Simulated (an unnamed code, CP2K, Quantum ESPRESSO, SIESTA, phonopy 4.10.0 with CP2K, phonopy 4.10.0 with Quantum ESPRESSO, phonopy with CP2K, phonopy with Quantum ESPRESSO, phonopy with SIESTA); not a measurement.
# As (P-3m1): zone-centre modes from displaced atoms

Is this structure of As (P-3m1) stable at the zone centre, and do the programs agree?

Main program and level: Quantum ESPRESSO 7.5; DFT LDA, scalar-relativistic, plane waves, JTH PAW pseudopotentials (first level).

## Step 1: Set-up

The cell holds 2 atoms: 2 As. Cell: a = 3.610 Å, b = 3.610 Å, c = 20.000 Å, α = 90.0°, β = 90.0°, γ = 120.0°. Vacuum lies along c.

## Step 2: A first look

A cheap run with smearing and empty bands tells whether the crystal has a gap, which sets the smearing width and the k meshes later on.

This step: DFT LDA, scalar-relativistic, plane waves, PAW; PAW set soft_1 (unnamed code).

File input.yaml:

```yaml
crystal:
  lattice:
    - [3.61, 0.0, 0.0]
    - [-1.805, 3.12635, 0.0]
    - [0.0, 0.0, 20.0]
  atoms:
    - { symbol: As, position: [0.333333, 0.666667, 0.53475] }
    - { symbol: As, position: [0.666667, 0.333333, 0.46525] }
kpoints:
  mp_grid: { grid: [6, 6, 1] }
hamiltonian:
  xc: lda
  pseudopotentials: { kind: paw, paw: { folder: soft_1 }, xc_functional: pbe }
scf:
  occupations: { method: gaussian, width: 0.1 }
output:
  forces: true
  stress: true
  eigenvalues: true
```

Launch:

```bash
$ dft run input.yaml --threads 2 --pin off --max-ram 5120MiB --backend cpu --events-out ev --progress --plain --runs-dir out
```

Numbers of over 12 decimals in the logs are rounded to 6 here.

Log:

```text
Warning: the atoms were moved onto the symmetric positions of the space group found under crystal.symmetry.tolerance 1.0e-5 (fractional; no operation is sought that the atoms, as they stand in a round, miss by more than twice it, and no atom is moved by as much as it), and the run uses the moved positions. Before a round's move an operation carried an atom to 3.61e-6 Å from where it should land, the largest such dist [...]
Engine: dft, aarch64-unknown-linux-gnu
Pseudopotentials: kind: paw
Pseudopotential: As, paw, valence charge 15, recommended cutoff 420 eV (normal), soft_1/As.paw
Functional definition: SPW92
  exchange = slater_x
  correlation = pw_c
Crystal: 2 atoms, lattice volume = 225.722 Å³
Basis set: ecut = 420 eV, 4363 PW (Γ)
Bands: 19, of which v1, the nominal top of the filled ones, is band 15 counted from 1 (14 counted from 0)
Symmetry: 12 space group operations
[...]
E_ewald      = 5764.368279
  E_core_change = 4.150458  (= ΣΔE_core)
  E_smearing   = -0.000000  (= −TS)
  E_closure    = 0.000000  (closes the sum)
  Σ components = -9546.975531   (vs F -9546.975531, Δ=0.00e0)
--- Forces (eV/Å), atoms counted from 1 ---
  atom   1  As    -0.00000000    -0.00000000    -0.47045360
  atom   2  As    -0.00000000     0.00000000     0.47045360
  max |Σ_I F_I| component: 5.55e-17 eV/Å
--- Stress (GPa, compression-positive) ---
       -0.940135       0.000000      -0.000000
        0.000000      -0.940135       0.000000
        0.000000       0.000000      -0.464758
  P = ⅓ Tr σ = -0.7817 GPa (-7.817 kbar)
--- Band table (eV; the first three rows and the last of 7) ---
  k-point 0: bands = [... 11 lower, -10.0515, -3.3620, -2.8234, -2.8234, -1.0235, 0.6447, 0.6447, 2.2172]
  k-point 1: bands = [... 11 lower, -10.0584, -5.0296, -3.4799, -3.2174, -0.6413, 1.1613, 1.2589, 2.6582]
  k-point 2: bands = [... 11 lower, -10.7938, -6.4181, -4.3492, -3.5680, -1.2718, 0.9685, 1.6652, 3.6604]
  k-point 6: bands = [... 11 lower, -12.7940, -7.1590, -4.7889, -4.7889, -0.8605, 1.6878, 1.6878, 5.1908]
[key lines of the parts left out:]
SCF converged after 6 iterations
Free energy (F): -9546.975531 eV
Fermi energy:    -2.051075 eV
```

Wall time 0.99 s (2 threads of Arm Neoverse V1, shared host); peak memory 0.36 GiB; 1.8 s of CPU time.

Numbers from this step:

```
gap on the k-mesh : 1.552 eV
area per atom     : 5.643 Å²
```

A gap of 1.6 eV opens on this mesh, so the crystal is taken as an insulator.

## Step 3: The level's own cell, Quantum ESPRESSO LDA

A level has its own equilibrium cell, which is sought here; levels that aren't relaxed below take the first one's cell. Plane waves with JTH PAW potentials: the basis doesn't move with the atoms and converges with the cutoff.

This step: DFT LDA, scalar-relativistic, plane waves, JTH PAW pseudopotentials (Quantum ESPRESSO 7.5).

File relax.py:

```python
import os
import numpy as np
from ase.io import read, write
from ase.calculators.espresso import Espresso, EspressoProfile
from ase.constraints import FixSymmetry
from ase.optimize import BFGS
from ase.filters import FrechetCellFilter

def calculator(label):
    return Espresso(profile=EspressoProfile(command='mpirun -n 2 pw.x -nk 2', pseudo_dir=os.path.abspath('pseudo')), directory=label,
                    pseudopotentials={'As': 'As.upf'}, kpts=(9, 9, 1),
                    input_data=dict(ecutwfc=54.0, ecutrho=270.0, occupations='smearing', smearing='gaussian', degauss=0.002, conv_thr=1e-10,
                                    mixing_beta=0.7, electron_maxstep=200, tprnfor=True, tstress=True))

atoms = read('POSCAR')
atoms.set_constraint(FixSymmetry(atoms, symprec=1e-3))
atoms.calc = calculator('relax')
opt = BFGS(FrechetCellFilter(atoms, mask=[1, 1, 0, 0, 0, 1]), trajectory='relax.traj')
if not opt.run(fmax=0.002, steps=80):
    raise RuntimeError('relaxation not converged')
print('cell', atoms.cell.cellpar().round(4), 'volume per atom', round(atoms.get_volume() / len(atoms), 4))
```

File POSCAR:

```
As
 1.0000000000000000
     3.6099999999999999    0.0000000000000000    0.0000000000000000
    -1.8049999999999999    3.1263500000000000    0.0000000000000000
     0.0000000000000000    0.0000000000000000   20.0000000000000000
 As 
   2
Direct
  0.3333330000000000  0.6666670000000000  0.5347499999999999
  0.6666670000000001  0.3333330000000000  0.4652500000000000
```

Launch:

```bash
$ python relax.py
```

Log:

```text
[clock times left out]
Step          Energy          fmax
BFGS:    0    -9545.036613        0.700190
BFGS:    1    -9545.052832        0.548975
BFGS:    2    -9545.071354        0.281172
BFGS:    3    -9545.073523        0.221846
BFGS:    4    -9545.077082        0.003236
BFGS:    5    -9545.077083        0.000068
cell [  3.5125   3.5125  20.      90.      90.     120.    ] volume per atom 106.8499
```

Relaxation path:

| step | energy less that of the first step (eV) | largest force (eV/Å) | volume (Å³) |
| --- | --- | --- | --- |
| 1 | 0.0000 | 0.4173 | 225.72 |
| 2 | -0.0162 | 0.2108 | 223.48 |
| 3 | -0.0347 | 0.2812 | 217.10 |
| 4 | -0.0369 | 0.2218 | 216.38 |
| 5 | -0.0405 | 0.0017 | 213.63 |
| 6 | -0.0405 | 0.0001 | 213.70 |

```csv
cell as run,before,after,change
a (Å),3.610,3.513,-2.7 %
b (Å),3.610,3.513,-2.7 %
```

The relaxed structure:

```xyz
2
Lattice="3.5125 0.0000 0.0000 -1.7563 3.0420 0.0000 0.0000 0.0000 20.0000" Properties=species:S:1:pos:R:3
As    0.0000    2.0280   10.6918
As    1.7563    1.0140    9.3082
```

Worked out from the results:

| Quantity | Value |
| --- | --- |
| area per atom | 5.342 Å² |

The cutoff is raised for this step, since the stress converges more slowly than the forces and a low one would shrink the cell.

## Step 4: Displaced cells, Quantum ESPRESSO LDA (own cell)

At the zone centre all cells move alike, so single atoms of the unit cell are moved, by 0.03 Å along the few directions that symmetry leaves unlike. In this tall cell the chosen directions point almost along c, so the in-plane shifts are only some thousandths of an Å and the in-plane and shear modes carry more noise.

File forces.py:

```python
import os
import numpy as np
from ase.io import read, write
from ase.calculators.espresso import Espresso, EspressoProfile
from glob import glob

def calculator(label):
    return Espresso(profile=EspressoProfile(command='mpirun -n 2 pw.x -nk 2', pseudo_dir=os.path.abspath('pseudo')), directory=label,
                    pseudopotentials={'As': 'As.upf'}, kpts=(9, 9, 1),
                    input_data=dict(ecutwfc=40.0, ecutrho=200.0, occupations='smearing', smearing='gaussian', degauss=0.002, conv_thr=1e-10,
                                    mixing_beta=0.7, electron_maxstep=200, tprnfor=True, tstress=False))

forces = []
for name in sorted(glob('POSCAR-*')):
    atoms = read(name, format='vasp')
    atoms.calc = calculator(name.replace('POSCAR', 'disp'))
    forces.append(atoms.get_forces())
    print(name, 'energy', round(atoms.get_potential_energy(), 6), 'eV  largest force', round(float(abs(forces[-1]).max()), 5), 'eV/A', flush=True)
np.save('forces.npy', np.array(forces))
```

File POSCAR:

```
As
 1.0000000000000000
     3.5125432828568393    0.0000000000000000    0.0000000000000000
    -1.7562716664284195    3.0419517004126559    0.0000000000000000
     0.0000000000000000    0.0000000000000000   20.0000000000000000
 As 
   2
Direct
  0.3333333333333333  0.6666666666666665  0.5345876000000001
  0.6666666666666665  0.3333333333333334  0.4654124000000001
```

File displace.py:

```python
import phonopy
from phonopy.interface.calculator import read_crystal_structure, write_supercells_with_displacements

cell, info = read_crystal_structure('POSCAR', interface_mode='vasp')
ph = phonopy.Phonopy(cell, supercell_matrix=[1, 1, 1], primitive_matrix='P')
ph.generate_displacements(distance=0.03)
write_supercells_with_displacements('vasp', ph.supercell, ph.supercells_with_displacements)
ph.save('phonopy_disp.yaml')
print(len(ph.supercells_with_displacements), 'displaced supercells of', len(ph.supercell), 'atoms')
```

Launch:

```bash
$ python displace.py
$ python forces.py
```

Log:

```text
POSCAR-001 energy -9545.070728 eV  largest force 0.39937 eV/A
POSCAR-002 energy -9545.070592 eV  largest force 0.41244 eV/A
```

The largest force component is 0.41 eV/Å. The forces are taken at 40 Ry, well under the cutoff of the relaxation, so they carry a larger basis error.

## Step 5: Force constants by phonopy, Quantum ESPRESSO LDA (own cell)

Forces over shifts give the constants, symmetry fills in the rest, and the drift of the forces is removed so that the acoustic modes vanish at Γ.

File phonons.py:

```python
import numpy as np
import phonopy

ph = phonopy.load('phonopy_disp.yaml', produce_fc=False, is_nac=False)
f = np.load('forces.npy')
ph.forces = f - f.mean(axis=1, keepdims=True)
ph.produce_force_constants()
ph.symmetrize_force_constants()
ph.run_qpoints([[0, 0, 0]])
print('THz', np.round(ph.qpoints.frequencies[0], 3))
ph.set_irreps([0, 0, 0], degeneracy_tolerance=0.05)
ph.show_irreps()
```

Launch:

```bash
$ python phonons.py
```

Log:

```text
THz [0.    0.    0.    7.418 7.418 9.467]

-------------------------------
  Irreducible representations
-------------------------------
q-point: [0. 0. 0.]
Point group: -3m
Point group at q-point: -3m

Original rotation matrices:

     1         2         3         4         5         6
 --------  --------  --------  --------  --------  --------
  1  0  0  -1  0  0   0 -1  0   0  1  0  -1  1  0   1 -1  0
  0  1  0   0 -1  0   1 -1  0  -1  1  0  -1  0  0   1  0  0
  0  0  1   0  0 -1   0  0  1   0  0 -1   0  0  1   0  0 -1

     7         8         9        10        11        12
 --------  --------  --------  --------  --------  --------
  0  1  0   0 -1  0   1 -1  0  -1  1  0  -1  0  0   1  0  0
  1  0  0  -1  0  0   0 -1  0   0  1  0  -1  1  0   1 -1  0
  0  0 -1   0  0  1   0  0 -1   0  0  1   0  0 -1   0  0  1

Transformation matrix:

 1.000 -0.000  0.000
 0.000  1.000  0.000
 0.000  0.000  1.000

Rotation matrices after transformation matrix:

     E         i        C3        S6        C3        S6
 --------  --------  --------  --------  --------  --------
  1  0  0  -1  0  0   0 -1  0   0  1  0  -1  1  0   1 -1  0
  0  1  0   0 -1  0   1 -1  0  -1  1  0  -1  0  0   1  0  0
  0  0  1   0  0 -1   0  0  1   0  0 -1   0  0  1   0  0 -1

    C2'       sgd       C2'       sgd       C2'       sgd
 --------  --------  --------  --------  --------  --------
  0  1  0   0 -1  0   1 -1  0  -1  1  0  -1  0  0   1  0  0
  1  0  0  -1  0  0   0 -1  0   0  1  0  -1  1  0   1 -1  0
  0  0 -1   0  0  1   0  0 -1   0  0  1   0  0 -1   0  0  1

Character table:

  1 (  -0.000): Not found. Try adjusting tolerance value in IRREPS.
    ( 3,   0.0) ( 3, 180.0) ( 0,   0.0) ( 0,   0.0) ( 0,   0.0) ( 0,   0.0)
    ( 1, 180.0) ( 1,   0.0) ( 1, 180.0) ( 1,   0.0) ( 1, 180.0) ( 1,   0.0)

  4 (   7.418): Eg
    ( 2,   0.0) ( 2,   0.0) ( 1, 180.0) ( 1, 180.0) ( 1, 180.0) ( 1, 180.0)
    ( 0,   0.0) ( 0,   0.0) ( 0,   0.0) ( 0,   0.0) ( 0,   0.0) ( 0,   0.0)

  6 (   9.467): A1g
    ( 1,   0.0) ( 1,   0.0) ( 1,   0.0) ( 1,   0.0) ( 1,   0.0) ( 1,   0.0)
    ( 1,   0.0) ( 1,   0.0) ( 1,   0.0) ( 1,   0.0) ( 1,   0.0) ( 1,   0.0)
```

Worked out from the results:

```
highest optical zone-centre mode (no LO-TO term) : 315.8 cm⁻¹
lowest optical zone-centre mode                  : 247.4 cm⁻¹
```

No LO-TO term; unit eigenvectors of the mass-weighted matrix. Modes at Γ:

| mode | frequency (cm⁻¹) |
| --- | --- |
| 1 | 0.0 |
| 2 | 0.0 |
| 3 | 0.0 |
| 4 | 247.4 |
| 5 | 247.4 |
| 6 | 315.8 |

Displacements in mode 5 (247.4 cm⁻¹), the largest set to 1:
```
As1  1.00  0.00  0.00
As2 -1.00  0.00  0.00
```

Displacements in mode 6 (315.8 cm⁻¹), the largest set to 1:
```
As1  0.00  0.00  1.00
As2  0.00  0.00 -1.00
```

The lowest optical mode at Γ lies at 247 cm⁻¹.

## Step 6: The level's own cell, CP2K LDA DZVP-MOLOPT-SR-GTH

A level has its own equilibrium cell, which is sought here; levels that aren't relaxed below take the first one's cell. Gaussian orbitals (DZVP-MOLOPT-SR-GTH) carry the states and a plane-wave grid the density; both limit the forces.

This step: DFT LDA, Gaussian and plane waves, DZVP-MOLOPT-SR-GTH basis, GTH pseudopotentials (CP2K 2026.2).

File relax.py:

```python
import os
import numpy as np
from ase.io import read, write
from ase.units import Rydberg
from ase.calculators.cp2k import CP2K
from ase.constraints import FixSymmetry
from ase.optimize import BFGS
from ase.filters import FrechetCellFilter

INP = '''&FORCE_EVAL
 &DFT
  &XC
   &XC_FUNCTIONAL PADE
   &END
  &END
  &MGRID
   REL_CUTOFF 60
  &END
  &QS
   EPS_DEFAULT 1E-12
  &END
  &KPOINTS
   SCHEME MONKHORST-PACK 9 9 1
   GAMMA_CENTERED T
  &END
  &SCF
   EPS_SCF 2E-8
   SCF_GUESS ATOMIC
   ADDED_MOS 8
   &DIAGONALIZATION
   &END
   &MIXING
    METHOD BROYDEN_MIXING
    ALPHA 0.2
    NBUFFER 10
   &END
   &SMEAR
    METHOD FERMI_DIRAC
    ELECTRONIC_TEMPERATURE 300
   &END
  &END
 &END
&END'''

def calculator(label):
    return CP2K(command='mpirun -n 2 cp2k.psmp -s', label=label, xc=None, basis_set='DZVP-MOLOPT-SR-GTH', basis_set_file='BASIS_MOLOPT',
                potential_file='GTH_POTENTIALS', pseudo_potential='GTH-PADE', cutoff=800 * Rydberg, max_scf=200,
                stress_tensor=True, print_level='MEDIUM', inp=INP)

atoms = read('POSCAR')
atoms.set_constraint(FixSymmetry(atoms, symprec=1e-3))
atoms.calc = calculator('relax')
opt = BFGS(FrechetCellFilter(atoms, mask=[1, 1, 0, 0, 0, 1]), trajectory='relax.traj')
if not opt.run(fmax=0.002, steps=80):
    raise RuntimeError('relaxation not converged')
print('cell', atoms.cell.cellpar().round(4), 'volume per atom', round(atoms.get_volume() / len(atoms), 4))
```

POSCAR is that of step 4.

Launch:

```bash
$ python relax.py
```

Log:

```text
[clock times left out]
Step          Energy          fmax
BFGS:    0     -346.363668        0.170111
BFGS:    1     -346.364340        0.096834
BFGS:    2     -346.364657        0.014824
BFGS:    3     -346.364663        0.013009
BFGS:    4     -346.364679        0.001569
cell [  3.5118   3.5118  20.      90.      90.     120.    ] volume per atom 106.8029
```

Relaxation path:

```
step  energy less that of the first step (eV)  largest force (eV/Å)  volume (Å³)
   1                                   0.0000                0.1701       213.70
   2                                  -0.0007                0.0968       213.81
   3                                  -0.0010                0.0039       213.89
   4                                  -0.0010                0.0016       213.84
   5                                  -0.0010                0.0016       213.61
```

```
cell as run  before  after  change
      a (Å)   3.513  3.512  -0.0 %
      b (Å)   3.513  3.512  -0.0 %
```

The relaxed structure:

```cif
data_structure
_symmetry_space_group_name_H-M 'P 1'
_symmetry_Int_Tables_number 1
_cell_length_a 3.5118
_cell_length_b 3.5118
_cell_length_c 20.0000
_cell_angle_alpha 90.000
_cell_angle_beta 90.000
_cell_angle_gamma 120.000
_cell_volume 213.61
loop_
_atom_site_label
_atom_site_type_symbol
_atom_site_fract_x
_atom_site_fract_y
_atom_site_fract_z
_atom_site_occupancy
As1 As 0.33333 0.66667 0.53489 1
As2 As 0.66667 0.33333 0.46511 1
```

Worked out from the results:

- area per atom: 5.34 Å²

The free energy falls by 0.5 meV an atom, and the optimiser's largest gradient, the cell's included, ends at 0.002 eV/Å.

## Step 7: Forces on displaced atoms, CP2K LDA DZVP-MOLOPT-SR-GTH (own cell)

In this tall cell the chosen directions point almost along c, so the in-plane shifts are only some thousandths of an Å and the in-plane and shear modes carry more noise.

File forces.py:

```python
import os
import numpy as np
from ase.io import read, write
from ase.units import Rydberg
from ase.calculators.cp2k import CP2K
from glob import glob

INP = '''&FORCE_EVAL
 &DFT
  &XC
   &XC_FUNCTIONAL PADE
   &END
  &END
  &MGRID
   REL_CUTOFF 60
  &END
  &QS
   EPS_DEFAULT 1E-12
  &END
  &KPOINTS
   SCHEME MONKHORST-PACK 9 9 1
   GAMMA_CENTERED T
  &END
  &SCF
   EPS_SCF 2E-8
   SCF_GUESS ATOMIC
   ADDED_MOS 8
   &DIAGONALIZATION
   &END
   &MIXING
    METHOD BROYDEN_MIXING
    ALPHA 0.2
    NBUFFER 10
   &END
   &SMEAR
    METHOD FERMI_DIRAC
    ELECTRONIC_TEMPERATURE 300
   &END
  &END
 &END
&END'''

def calculator(label):
    return CP2K(command='mpirun -n 2 cp2k.psmp -s', label=label, xc=None, basis_set='DZVP-MOLOPT-SR-GTH', basis_set_file='BASIS_MOLOPT',
                potential_file='GTH_POTENTIALS', pseudo_potential='GTH-PADE', cutoff=800 * Rydberg, max_scf=200,
                stress_tensor=False, print_level='MEDIUM', inp=INP)

forces = []
for name in sorted(glob('POSCAR-*')):
    atoms = read(name, format='vasp')
    atoms.calc = calculator(name.replace('POSCAR', 'disp'))
    forces.append(atoms.get_forces())
    print(name, 'energy', round(atoms.get_potential_energy(), 6), 'eV  largest force', round(float(abs(forces[-1]).max()), 5), 'eV/A', flush=True)
    atoms.calc.close()
np.save('forces.npy', np.array(forces))
```

File POSCAR:

```
As
 1.0000000000000000
     3.5117715396719413    0.0000000000000000    0.0000000000000000
    -1.7558857948359701    3.0412833512093349    0.0000000000000000
     0.0000000000000000    0.0000000000000000   20.0000000000000000
 As 
   2
Direct
  0.3333333333333334  0.6666666666666666  0.5348926000000001
  0.6666666666666667  0.3333333333333333  0.4651074000000001
```

displace.py is that of step 4.

Launch:

```bash
$ python displace.py
$ python forces.py
```

Log:

```text
POSCAR-001 energy -346.35839 eV  largest force 0.4136 eV/A
POSCAR-002 energy -346.358317 eV  largest force 0.42625 eV/A
```

Numbers from this step:

* net force left over, by displaced cell: 0, 0 eV/Å

The largest force component is 0.43 eV/Å.

## Step 8: From forces to phonons, CP2K LDA DZVP-MOLOPT-SR-GTH (own cell)

phonons.py is that of step 5.

Launch:

```bash
$ python phonons.py
```

Log:

```text
THz [-0.     0.     0.     7.643  7.643  9.629]

-------------------------------
  Irreducible representations
-------------------------------
q-point: [0. 0. 0.]
Point group: -3m
Point group at q-point: -3m

Original rotation matrices:

     1         2         3         4         5         6
 --------  --------  --------  --------  --------  --------
  1  0  0  -1  0  0   0 -1  0   0  1  0  -1  1  0   1 -1  0
  0  1  0   0 -1  0   1 -1  0  -1  1  0  -1  0  0   1  0  0
  0  0  1   0  0 -1   0  0  1   0  0 -1   0  0  1   0  0 -1

     7         8         9        10        11        12
 --------  --------  --------  --------  --------  --------
  0  1  0   0 -1  0   1 -1  0  -1  1  0  -1  0  0   1  0  0
  1  0  0  -1  0  0   0 -1  0   0  1  0  -1  1  0   1 -1  0
  0  0 -1   0  0  1   0  0 -1   0  0  1   0  0 -1   0  0  1

Transformation matrix:

 1.000  0.000  0.000
 0.000  1.000  0.000
 0.000  0.000  1.000

Rotation matrices after transformation matrix:

     E         i        C3        S6        C3        S6
 --------  --------  --------  --------  --------  --------
  1  0  0  -1  0  0   0 -1  0   0  1  0  -1  1  0   1 -1  0
  0  1  0   0 -1  0   1 -1  0  -1  1  0  -1  0  0   1  0  0
  0  0  1   0  0 -1   0  0  1   0  0 -1   0  0  1   0  0 -1

    C2'       sgd       C2'       sgd       C2'       sgd
 --------  --------  --------  --------  --------  --------
  0  1  0   0 -1  0   1 -1  0  -1  1  0  -1  0  0   1  0  0
  1  0  0  -1  0  0   0 -1  0   0  1  0  -1  1  0   1 -1  0
  0  0 -1   0  0  1   0  0 -1   0  0  1   0  0 -1   0  0  1

Character table:

  1 (  -0.000): Not found. Try adjusting tolerance value in IRREPS.
    ( 3,   0.0) ( 3, 180.0) ( 0,   0.0) ( 0,   0.0) ( 0,   0.0) ( 0,   0.0)
    ( 1, 180.0) ( 1,   0.0) ( 1, 180.0) ( 1,   0.0) ( 1, 180.0) ( 1,   0.0)

  4 (   7.643): Eg
    ( 2,   0.0) ( 2,   0.0) ( 1, 180.0) ( 1, 180.0) ( 1, 180.0) ( 1, 180.0)
    ( 0,   0.0) ( 0,   0.0) ( 0,   0.0) ( 0,   0.0) ( 0,   0.0) ( 0,   0.0)

  6 (   9.629): A1g
    ( 1,   0.0) ( 1,   0.0) ( 1,   0.0) ( 1,   0.0) ( 1,   0.0) ( 1,   0.0)
    ( 1,   0.0) ( 1,   0.0) ( 1,   0.0) ( 1,   0.0) ( 1,   0.0) ( 1,   0.0)
```

Worked out from the results:

- highest optical zone-centre mode (no LO-TO term): 321.2 cm⁻¹
- lowest optical zone-centre mode: 254.9 cm⁻¹

No LO-TO term; unit eigenvectors of the mass-weighted matrix. Modes at Γ:

```
mode  frequency (cm⁻¹)
   1               0.0
   2               0.0
   3               0.0
   4             254.9
   5             254.9
   6             321.2
```

The highest optical mode goes from 316 cm⁻¹ in the first level to 321 cm⁻¹ in its own cell, of the same volume.

[end of part 1 of 2]

[Host names and launcher messages were left out of these logs when they were recorded.]

[Logs are printed without paths, hosts, clocks, repeated set-up lines and the standing remarks that a program may print on its own settings, such as how far it seeks lower states.]

[Hosts, paths, dates, database ids (printed as entryN), source tags and the programs' standing remarks are cut or masked in the printed files.]
